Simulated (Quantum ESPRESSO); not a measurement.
# Strain and the band edges of LaSb (invented, zincblende type), part 2 of 3

Aim: how do the band edges of LaSb (invented, zincblende type) move and split under small strains? The cell was relaxed beforehand at this level; its volume lies 26.3 % under that of the starting entry.

Quantum ESPRESSO 7.5; DFT PBE, scalar-relativistic, plane waves, GBRV ultrasoft pseudopotentials.

So far. Step 6 (Ground state of the strained cell: uniform, -1 %): The run ends at a pressure of 1.08 GPa. Step 8 (Ground state of the strained cell: along z, +1 %): The run ends at a pressure of -0.29 GPa.

### 9. Strained cell: along z, +1 %

Input file bands.in:

```
 &control
  verbosity = 'high'
    calculation='bands',
    prefix='x',
    outdir='./tmp',
    pseudo_dir='./pseudo',
 /
 &system
  nbnd = 19
    ibrav=0,
    nat=2,
    ntyp=2,
    ecutwfc=40.0,
    ecutrho=240.0,
    occupations='fixed',
 /
 &electrons
  diago_full_acc = .true.
  diago_thr_init = 1.0d-9
    conv_thr=1.0d-10,
    mixing_beta=0.7,
    electron_maxstep=100,
 /
ATOMIC_SPECIES
 La    138.9055  La.upf
 Sb    121.7600  Sb.upf
CELL_PARAMETERS angstrom
     0.000000000    3.639672518    3.676069243
     3.639672518    0.000000000    3.676069243
     3.639672518    3.639672518    0.000000000
ATOMIC_POSITIONS crystal
 La     0.000000000   0.000000000   0.000000000
 Sb     0.250000000   0.250000000   0.250000000
K_POINTS crystal
 15
  -0.250000000  0.500000000  0.250000000 1
   0.500000000 -0.250000000  0.250000000 1
  -0.250000000  0.250000000  0.500000000 1
  -0.133500765 -0.469944266  0.336443501 1
  -0.469944266 -0.133500765  0.336443501 1
  -0.133500765  0.336443501 -0.469944266 1
  -0.469944266  0.336443501 -0.133500765 1
   0.336443501 -0.133500765 -0.469944266 1
   0.336443501 -0.469944266 -0.133500765 1
   0.000000000  0.409285095  0.409285095 1
   0.409285095  0.000000000  0.409285095 1
   0.409285095  0.409285095  0.000000000 1
  -0.250000000  0.500000000  0.250000000 1
   0.500000000 -0.250000000  0.250000000 1
  -0.250000000  0.250000000  0.500000000 1
```

The run is started by

```
$ OMP_NUM_THREADS=1 mpirun -n 4 pw.x -nk 4 -in bands.in > bands.out
```

The program printed:

```text
[banner, memory and clock lines left out]
Program PWSCF v.7.5

     Atomic positions and unit cell read from directory:
     ./tmp/x.save/

     Message from routine setup:
     using ibrav=0 with symmetry is DISCOURAGED, use correct ibrav instead

     G-vector sticks info

     bravais-lattice index     =            0
     lattice parameter (alat)  =       9.7757  a.u.
     unit-cell volume          =     657.2565 (a.u.)^3
     number of atoms/cell      =            2
     number of atomic types    =            2
     number of electrons       =        26.00
[...]
7.7241   7.7687   7.8172

          k = 0.7107 0.0000-0.3518 (  2804 PWs)   bands (ev):

[...]
7.7249   7.7679   7.8181

          k =-0.0000 0.4782-0.6613 (  2822 PWs)   bands (ev):

[...]
7.7282   7.7636   7.8219

     [... levels at further points cut ...]
          k = 0.7107 0.0000-0.3518 (  2804 PWs)   bands (ev):

   -27.2045 -21.5068 -21.5061 -21.5012 -21.4918 -21.4915 -10.9216 -10.8643
   -10.8473  -1.7699   4.4608   4.5049   5.4308   6.7720   7.5976   7.6745
     7.7249   7.7679   7.8181

     XML data file, pseudopotentials, collected wavefunctions
```

It took 4.5 s on 4 MPI ranks of AMD EPYC 7R13 (Zen 3), shared host; peak memory 0.26 GiB.

From the highest filled level of the list; bands 1 to 13 are filled. Levels at the listed points:

```csv
k1,k2,k3,band 11 (eV),band 12 (eV),band 13 (eV),band 14 (eV),band 15 (eV),band 16 (eV)
-0.25,0.5,0.25,-1,-0.9371,0,1.308,2.13,2.222
0.5,-0.25,0.25,-1,-0.9371,0,1.308,2.13,2.222
-0.25,0.25,0.5,-0.9919,-0.9478,-0.0219,1.319,2.145,2.222
-0.1335,-0.4699,0.3364,-1.335,-0.5358,-0.0251,1.334,2.142,2.221
-0.4699,-0.1335,0.3364,-1.335,-0.5358,-0.0251,1.334,2.142,2.221
-0.1335,0.3364,-0.4699,-1.339,-0.5301,-0.0433,1.338,2.151,2.222
-0.4699,0.3364,-0.1335,-1.348,-0.5192,-0.0192,1.322,2.138,2.224
0.3364,-0.1335,-0.4699,-1.339,-0.5301,-0.0433,1.338,2.151,2.222
0.3364,-0.4699,-0.1335,-1.348,-0.5192,-0.0192,1.322,2.138,2.224
0,0.4093,0.4093,-1.638,-0.1479,-0.1231,1.368,2.186,2.241
0.4093,0,0.4093,-1.638,-0.1479,-0.1231,1.368,2.186,2.241
0.4093,0.4093,0,-1.649,-0.1178,-0.1178,1.345,2.18,2.245
-0.25,0.5,0.25,-1,-0.9371,0,1.308,2.13,2.222
0.5,-0.25,0.25,-1,-0.9371,0,1.308,2.13,2.222
-0.25,0.25,0.5,-0.9919,-0.9478,-0.0219,1.319,2.145,2.222
```

### 10. Ground state of the strained cell: along z, -1 %

The opposite sign, so that central differences cancel the even orders.

The cell differs from the one that the last finished run ended in (a 5.173 → 5.122 Å, b 5.173 → 5.122 Å, α 60.2 → 59.8°, β 60.2 → 59.8°, γ 59.7 → 60.3°).

Input file scf.in:

```
 &control
    calculation='scf',
    prefix='x',
    outdir='./tmp',
    pseudo_dir='./pseudo',
    tprnfor=.true.,
    tstress=.true.,
 /
 &system
    ibrav=0,
    nat=2,
    ntyp=2,
    ecutwfc=40.0,
    ecutrho=240.0,
    occupations='fixed',
    nbnd=15,
 /
 &electrons
    conv_thr=1.0d-10,
    mixing_beta=0.7,
    electron_maxstep=100,
 /
ATOMIC_SPECIES
 La    138.9055  La.upf
 Sb    121.7600  Sb.upf
CELL_PARAMETERS angstrom
     0.000000000    3.639672518    3.603275793
     3.639672518    0.000000000    3.603275793
     3.639672518    3.639672518    0.000000000
ATOMIC_POSITIONS crystal
 La     0.000000000   0.000000000   0.000000000
 Sb     0.250000000   0.250000000   0.250000000
K_POINTS automatic
 6 6 6 0 0 0
```

The run is started by

```
$ OMP_NUM_THREADS=1 mpirun -n 4 pw.x -nk 4 -in scf.in > scf.out
```

The program printed:

```text
[banner, memory and clock lines left out]
Program PWSCF v.7.5

     Message from routine setup:
     using ibrav=0 with symmetry is DISCOURAGED, use correct ibrav instead

     G-vector sticks info

     bravais-lattice index     =            0
     lattice parameter (alat)  =       9.6784  a.u.
     unit-cell volume          =     644.2415 (a.u.)^3
     number of atoms/cell      =            2
     number of atomic types    =            2
     number of electrons       =        26.00
[...]
Total force =     0.000000     Total SCF correction =     0.000000

     Computing stress (Cartesian axis) and pressure

     negative rho (up, down):  5.113E-02 0.000E+00
          total   stress  (Ry/bohr**3)                   (kbar)     P=        3.65
   0.00002475  -0.00000000   0.00000000            3.64       -0.00        0.00
  -0.00000000   0.00002475   0.00000000           -0.00        3.64        0.00
   0.00000000  -0.00000000   0.00002499            0.00       -0.00        3.68

     XML data file, charge density, pseudopotentials, collected wavefunctions
[key lines of the parts left out:]
!    total energy              =    -287.62829748 Ry
convergence has been achieved in  11 iterations
```

It took 12 s on 4 MPI ranks; peak memory 0.26 GiB.

The run ends at a pressure of 0.37 GPa.

### 11. Strained cell: along z, -1 %

Changes to bands.in since step 9:

```diff
@@ -27,4 +27,4 @@
 CELL_PARAMETERS angstrom
-     0.000000000    3.639672518    3.676069243
-     3.639672518    0.000000000    3.676069243
+     0.000000000    3.639672518    3.603275793
+     3.639672518    0.000000000    3.603275793
      3.639672518    3.639672518    0.000000000
```

The run is started by

```
$ OMP_NUM_THREADS=1 mpirun -n 4 pw.x -nk 4 -in bands.in > bands.out
```

The program printed:

```text
[banner, memory and clock lines left out]
Program PWSCF v.7.5

     Atomic positions and unit cell read from directory:
     ./tmp/x.save/

     Message from routine setup:
     using ibrav=0 with symmetry is DISCOURAGED, use correct ibrav instead

     G-vector sticks info

     bravais-lattice index     =            0
     lattice parameter (alat)  =       9.6784  a.u.
     unit-cell volume          =     644.2415 (a.u.)^3
     number of atoms/cell      =            2
     number of atomic types    =            2
     number of electrons       =        26.00
[...]
7.9668   8.0140   8.0663

          k = 0.7036 0.0000-0.3553 (  2756 PWs)   bands (ev):

[...]
7.9660   8.0149   8.0652

          k =-0.0000 0.4734-0.6680 (  2758 PWs)   bands (ev):

[...]
7.9711   8.0072   8.0701

     [... levels at further points cut ...]
          k = 0.7036 0.0000-0.3553 (  2756 PWs)   bands (ev):

   -26.9644 -21.3297 -21.3297 -21.3235 -21.3138 -21.3136 -10.6987 -10.6333
   -10.6223  -1.5928   4.6048   4.6888   5.6519   6.9289   7.7981   7.9136
     7.9660   8.0149   8.0652

     XML data file, pseudopotentials, collected wavefunctions
```

Elapsed: 4.4 s, on 4 MPI ranks; peak memory 0.26 GiB.

From the highest filled level of the list; bands 1 to 13 are filled. Levels at the listed points:

```csv
k1,k2,k3,band 11 (eV),band 12 (eV),band 13 (eV),band 14 (eV),band 15 (eV),band 16 (eV)
-0.25,0.5,0.25,-1.04,-0.9734,-0.0215,1.288,2.163,2.261
0.5,-0.25,0.25,-1.04,-0.9734,-0.0215,1.288,2.163,2.261
-0.25,0.25,0.5,-1.047,-0.9631,0,1.277,2.146,2.262
-0.1335,-0.4699,0.3364,-1.395,-0.545,-0.0415,1.302,2.172,2.263
-0.4699,-0.1335,0.3364,-1.395,-0.545,-0.0415,1.302,2.172,2.263
-0.1335,0.3364,-0.4699,-1.391,-0.5498,-0.0235,1.298,2.161,2.262
-0.4699,0.3364,-0.1335,-1.382,-0.561,-0.047,1.315,2.176,2.26
0.3364,-0.1335,-0.4699,-1.391,-0.5498,-0.0235,1.298,2.161,2.262
0.3364,-0.4699,-0.1335,-1.382,-0.561,-0.047,1.315,2.176,2.26
0,0.4093,0.4093,-1.702,-0.1497,-0.1242,1.327,2.217,2.285
0.4093,0,0.4093,-1.702,-0.1497,-0.1242,1.327,2.217,2.285
0.4093,0.4093,0,-1.692,-0.1544,-0.1544,1.351,2.224,2.282
-0.25,0.5,0.25,-1.04,-0.9734,-0.0215,1.288,2.163,2.261
0.5,-0.25,0.25,-1.04,-0.9734,-0.0215,1.288,2.163,2.261
-0.25,0.25,0.5,-1.047,-0.9631,0,1.277,2.146,2.262
```

### 12. Ground state of the strained cell: shear along [111], +1 %

A shear along [111] gives the trigonal potential and C44. The ions follow it, since the sublattices can shift against each other.

The cell differs from the one that the last finished run ended in (a 5.122 → 5.199 Å, b 5.122 → 5.199 Å, c 5.147 → 5.199 Å, α 59.8 → 58.7°, β 59.8 → 58.7°, γ 60.3 → 58.7°).

Input file relax.in:

```
 &control
    calculation='relax',
    prefix='x',
    outdir='./tmp',
    pseudo_dir='./pseudo',
    tprnfor=.true.,
    tstress=.true.,
    forc_conv_thr=1.5d-04,
    etot_conv_thr=1.0d-06,
    nstep=40,
 /
 &system
    ibrav=0,
    nat=2,
    ntyp=2,
    ecutwfc=40.0,
    ecutrho=240.0,
    occupations='fixed',
    nbnd=15,
 /
 &electrons
    conv_thr=1.0d-10,
    mixing_beta=0.7,
    electron_maxstep=100,
 /
 &ions
 /
ATOMIC_SPECIES
 La    138.9055  La.upf
 Sb    121.7600  Sb.upf
CELL_PARAMETERS angstrom
     0.072793450    3.676069243    3.676069243
     3.676069243    0.072793450    3.676069243
     3.676069243    3.676069243    0.072793450
ATOMIC_POSITIONS crystal
 La     0.000000000   0.000000000   0.000000000
 Sb     0.250000000   0.250000000   0.250000000
K_POINTS automatic
 6 6 6 0 0 0
```

The run is started by

```
$ OMP_NUM_THREADS=1 mpirun -n 4 pw.x -nk 4 -in relax.in > relax.out
```

The program printed:

```text
[banner, memory and clock lines left out]
Program PWSCF v.7.5

     Message from routine setup:
     using ibrav=0 with symmetry is DISCOURAGED, use correct ibrav instead

     G-vector sticks info

     bravais-lattice index     =            0
     lattice parameter (alat)  =       9.8252  a.u.
     unit-cell volume          =     650.5551 (a.u.)^3
     number of atoms/cell      =            2
     number of atomic types    =            2
     number of electrons       =        26.00
[...]
Gradient error          =      6.4E-06 Ry/Bohr

     bfgs converged in   6 scf cycles and   5 bfgs steps
     (criteria: energy <  1.0E-06 Ry, force <  1.5E-04 Ry/Bohr)

     End of BFGS Geometry Optimization

     Final energy             =    -287.6282857646 Ry

     File ./tmp/x.bfgs deleted, as requested
Begin final coordinates

ATOMIC_POSITIONS (crystal)
La               0.0021678068        0.0021678068        0.0021678068
Sb               0.2478321932        0.2478321932        0.2478321932
End final coordinates

     XML data file, charge density, pseudopotentials, collected wavefunctions
[key lines of the parts left out:]
!    total energy              =    -287.62828576 Ry
convergence has been achieved in   7 iterations
```

Run time: 50 s. Hardware: 4 MPI ranks; peak memory 0.26 GiB; 3.3 min of CPU time.

The relaxation ends 3.2 meV an atom lower, with a largest force of 2.9e-4 eV/Å.

### 13. Strained cell: shear along [111], +1 %

Changes to bands.in since step 11:

```diff
@@ -23,3 +23,3 @@
  /
-ATOMIC_SPECIES
+ ATOMIC_SPECIES
  La    138.9055  La.upf
@@ -27,8 +27,8 @@
 CELL_PARAMETERS angstrom
-     0.000000000    3.639672518    3.603275793
-     3.639672518    0.000000000    3.603275793
-     3.639672518    3.639672518    0.000000000
+     0.072793450    3.676069243    3.676069243
+     3.676069243    0.072793450    3.676069243
+     3.676069243    3.676069243    0.072793450
 ATOMIC_POSITIONS crystal
- La     0.000000000   0.000000000   0.000000000
- Sb     0.250000000   0.250000000   0.250000000
+ La     0.002167807   0.002167807   0.002167807
+ Sb     0.247832193   0.247832193   0.247832193
 K_POINTS crystal
```

The run is started by

```
$ OMP_NUM_THREADS=1 mpirun -n 4 pw.x -nk 4 -in bands.in > bands.out
```

The program printed:

```text
[banner, memory and clock lines left out]
Program PWSCF v.7.5

     Atomic positions and unit cell read from directory:
     ./tmp/x.save/

     Message from routine setup:
     using ibrav=0 with symmetry is DISCOURAGED, use correct ibrav instead

     G-vector sticks info

     bravais-lattice index     =            0
     lattice parameter (alat)  =       9.8252  a.u.
     unit-cell volume          =     650.5551 (a.u.)^3
     number of atoms/cell      =            2
     number of atomic types    =            2
     number of electrons       =        26.00
[...]
7.8478   7.8928   7.9430

          k = 0.7179-0.0035-0.3643 (  2784 PWs)   bands (ev):

[...]
7.8478   7.8928   7.9430

          k = 0.0019 0.4874-0.6762 (  2778 PWs)   bands (ev):

[...]
7.8526   7.8866   7.9475

     [... levels at further points cut ...]
          k = 0.7179-0.0035-0.3643 (  2784 PWs)   bands (ev):

   -27.0829 -21.4159 -21.4152 -21.4099 -21.4003 -21.4000 -10.8082 -10.7468
   -10.7329  -1.6782   4.5334   4.5990   5.5456   6.8511   7.6982   7.7955
     7.8478   7.8928   7.9430

     XML data file, pseudopotentials, collected wavefunctions
```

Wall time 4.4 s (4 MPI ranks); peak memory 0.26 GiB; 17 s of CPU time.

From the highest filled level of the list; bands 1 to 13 are filled. Levels at the listed points:

| k1 | k2 | k3 | band 11 (eV) | band 12 (eV) | band 13 (eV) | band 14 (eV) | band 15 (eV) | band 16 (eV) |
| --- | --- | --- | --- | --- | --- | --- | --- | --- |
| -0.25 | 0.5 | 0.25 | -1.012 | -0.9466 | 0 | 1.306 | 2.153 | 2.25 |
| 0.5 | -0.25 | 0.25 | -1.012 | -0.9466 | 0 | 1.306 | 2.153 | 2.25 |
| -0.25 | 0.25 | 0.5 | -1.012 | -0.9466 | 0 | 1.306 | 2.153 | 2.25 |
| -0.1335 | -0.4699 | 0.3364 | -1.355 | -0.5332 | -0.0261 | 1.328 | 2.166 | 2.249 |
| -0.4699 | -0.1335 | 0.3364 | -1.355 | -0.5332 | -0.0261 | 1.328 | 2.166 | 2.249 |
| -0.1335 | 0.3364 | -0.4699 | -1.355 | -0.5332 | -0.0261 | 1.328 | 2.166 | 2.249 |
| -0.4699 | 0.3364 | -0.1335 | -1.355 | -0.5332 | -0.0261 | 1.328 | 2.166 | 2.249 |
| 0.3364 | -0.1335 | -0.4699 | -1.355 | -0.5332 | -0.0261 | 1.328 | 2.166 | 2.249 |
| 0.3364 | -0.4699 | -0.1335 | -1.355 | -0.5332 | -0.0261 | 1.328 | 2.166 | 2.249 |
| 0 | 0.4093 | 0.4093 | -1.66 | -0.1591 | -0.098 | 1.358 | 2.21 | 2.271 |
| 0.4093 | 0 | 0.4093 | -1.66 | -0.1591 | -0.098 | 1.358 | 2.21 | 2.271 |
| 0.4093 | 0.4093 | 0 | -1.66 | -0.1591 | -0.098 | 1.358 | 2.21 | 2.271 |
| -0.25 | 0.5 | 0.25 | -1.012 | -0.9466 | 0 | 1.306 | 2.153 | 2.25 |
| 0.5 | -0.25 | 0.25 | -1.012 | -0.9466 | 0 | 1.306 | 2.153 | 2.25 |
| -0.25 | 0.25 | 0.5 | -1.012 | -0.9466 | 0 | 1.306 | 2.153 | 2.25 |

### 14. Ground state of the strained cell: shear along [111], -1 %

The opposite sign, so that central differences cancel the even orders.

The cell differs from the one that the last finished run ended in (a 5.199 → 5.096 Å, b 5.199 → 5.096 Å, c 5.199 → 5.096 Å, α 58.7 → 61.3°, β 58.7 → 61.3°, γ 58.7 → 61.3°).

Changes to relax.in since step 12:

```diff
@@ -31,5 +31,5 @@
 CELL_PARAMETERS angstrom
-     0.072793450    3.676069243    3.676069243
-     3.676069243    0.072793450    3.676069243
-     3.676069243    3.676069243    0.072793450
+    -0.072793450    3.603275793    3.603275793
+     3.603275793   -0.072793450    3.603275793
+     3.603275793    3.603275793   -0.072793450
 ATOMIC_POSITIONS crystal
```

The run is started by

```
$ OMP_NUM_THREADS=1 mpirun -n 4 pw.x -nk 4 -in relax.in > relax.out
```

The program printed:

```text
[banner, memory and clock lines left out]
Program PWSCF v.7.5

     Message from routine setup:
     using ibrav=0 with symmetry is DISCOURAGED, use correct ibrav instead

     G-vector sticks info

     bravais-lattice index     =            0
     lattice parameter (alat)  =       9.6307  a.u.
     unit-cell volume          =     650.5525 (a.u.)^3
     number of atoms/cell      =            2
     number of atomic types    =            2
     number of electrons       =        26.00
[...]
Gradient error          =      2.6E-06 Ry/Bohr

     bfgs converged in   6 scf cycles and   5 bfgs steps
     (criteria: energy <  1.0E-06 Ry, force <  1.5E-04 Ry/Bohr)

     End of BFGS Geometry Optimization

     Final energy             =    -287.6283074777 Ry

     File ./tmp/x.bfgs deleted, as requested
Begin final coordinates

ATOMIC_POSITIONS (crystal)
La              -0.0023864658       -0.0023864658       -0.0023864658
Sb               0.2523864658        0.2523864658        0.2523864658
End final coordinates

     XML data file, charge density, pseudopotentials, collected wavefunctions
[key lines of the parts left out:]
!    total energy              =    -287.62830748 Ry
convergence has been achieved in   7 iterations
```

The job ended after 52 s (4 MPI ranks; peak memory 0.26 GiB; 3.4 min of CPU time).

The relaxation ends 3.8 meV an atom lower, with a largest force of 1.2e-4 eV/Å.

### 15. Strained cell: shear along [111], -1 %

Changes to bands.in since step 13:

```diff
@@ -27,8 +27,8 @@
 CELL_PARAMETERS angstrom
-     0.072793450    3.676069243    3.676069243
-     3.676069243    0.072793450    3.676069243
-     3.676069243    3.676069243    0.072793450
+    -0.072793450    3.603275793    3.603275793
+     3.603275793   -0.072793450    3.603275793
+     3.603275793    3.603275793   -0.072793450
 ATOMIC_POSITIONS crystal
- La     0.002167807   0.002167807   0.002167807
- Sb     0.247832193   0.247832193   0.247832193
+ La    -0.002386466  -0.002386466  -0.002386466
+ Sb     0.252386466   0.252386466   0.252386466
 K_POINTS crystal
```

The run is started by

```
$ OMP_NUM_THREADS=1 mpirun -n 4 pw.x -nk 4 -in bands.in > bands.out
```

The program printed:

```text
[banner, memory and clock lines left out]
Program PWSCF v.7.5

     Atomic positions and unit cell read from directory:
     ./tmp/x.save/

     Message from routine setup:
     using ibrav=0 with symmetry is DISCOURAGED, use correct ibrav instead

     G-vector sticks info

     bravais-lattice index     =            0
     lattice parameter (alat)  =       9.6307  a.u.
     unit-cell volume          =     650.5525 (a.u.)^3
     number of atoms/cell      =            2
     number of atomic types    =            2
     number of electrons       =        26.00
[...]
7.8476   7.8926   7.9429

          k = 0.6967 0.0035-0.3431 (  2780 PWs)   bands (ev):

[...]
7.8476   7.8926   7.9429

          k =-0.0019 0.4645-0.6534 (  2787 PWs)   bands (ev):

[...]
7.8505   7.8871   7.9470

     [... levels at further points cut ...]
          k = 0.6967 0.0035-0.3431 (  2780 PWs)   bands (ev):

   -27.0830 -21.4160 -21.4150 -21.4098 -21.4003 -21.4000 -10.8082 -10.7469
   -10.7330  -1.6782   4.5334   4.5987   5.5457   6.8512   7.6983   7.7956
     7.8476   7.8926   7.9429

     XML data file, pseudopotentials, collected wavefunctions
```

Wall time 4.4 s (4 MPI ranks); peak memory 0.26 GiB; 17 s of CPU time.

From the highest filled level of the list; bands 1 to 13 are filled. Levels at the listed points:

| k1 | k2 | k3 | band 11 (eV) | band 12 (eV) | band 13 (eV) | band 14 (eV) | band 15 (eV) | band 16 (eV) |
| --- | --- | --- | --- | --- | --- | --- | --- | --- |
| -0.25 | 0.5 | 0.25 | -1.012 | -0.947 | 0 | 1.306 | 2.153 | 2.25 |
| 0.5 | -0.25 | 0.25 | -1.012 | -0.947 | 0 | 1.306 | 2.153 | 2.25 |
| -0.25 | 0.25 | 0.5 | -1.012 | -0.947 | 0 | 1.306 | 2.153 | 2.25 |
| -0.1335 | -0.4699 | 0.3364 | -1.357 | -0.5365 | -0.0172 | 1.325 | 2.162 | 2.252 |
| -0.4699 | -0.1335 | 0.3364 | -1.357 | -0.5365 | -0.0172 | 1.325 | 2.162 | 2.252 |
| -0.1335 | 0.3364 | -0.4699 | -1.357 | -0.5365 | -0.0172 | 1.325 | 2.162 | 2.252 |
| -0.4699 | 0.3364 | -0.1335 | -1.357 | -0.5365 | -0.0172 | 1.325 | 2.162 | 2.252 |
| 0.3364 | -0.1335 | -0.4699 | -1.357 | -0.5365 | -0.0172 | 1.325 | 2.162 | 2.252 |
| 0.3364 | -0.4699 | -0.1335 | -1.357 | -0.5365 | -0.0172 | 1.325 | 2.162 | 2.252 |
| 0 | 0.4093 | 0.4093 | -1.66 | -0.1555 | -0.1026 | 1.359 | 2.21 | 2.271 |
| 0.4093 | 0 | 0.4093 | -1.66 | -0.1555 | -0.1026 | 1.359 | 2.21 | 2.271 |
| 0.4093 | 0.4093 | 0 | -1.66 | -0.1555 | -0.1026 | 1.359 | 2.21 | 2.271 |
| -0.25 | 0.5 | 0.25 | -1.012 | -0.947 | 0 | 1.306 | 2.153 | 2.25 |
| 0.5 | -0.25 | 0.25 | -1.012 | -0.947 | 0 | 1.306 | 2.153 | 2.25 |
| -0.25 | 0.25 | 0.5 | -1.012 | -0.947 | 0 | 1.306 | 2.153 | 2.25 |

(Part 2 of 3 ends here.)

[Launcher and loader lines and one remark on files are left out of these logs.]

[Logs are printed without paths, hosts, clocks, repeated set-up lines and the standing remarks that a program may print on its own settings, such as how far it seeks lower states.]

[Hosts, paths, dates, database ids (printed as entryN), source tags and the programs' standing remarks are cut or masked in the printed files.]
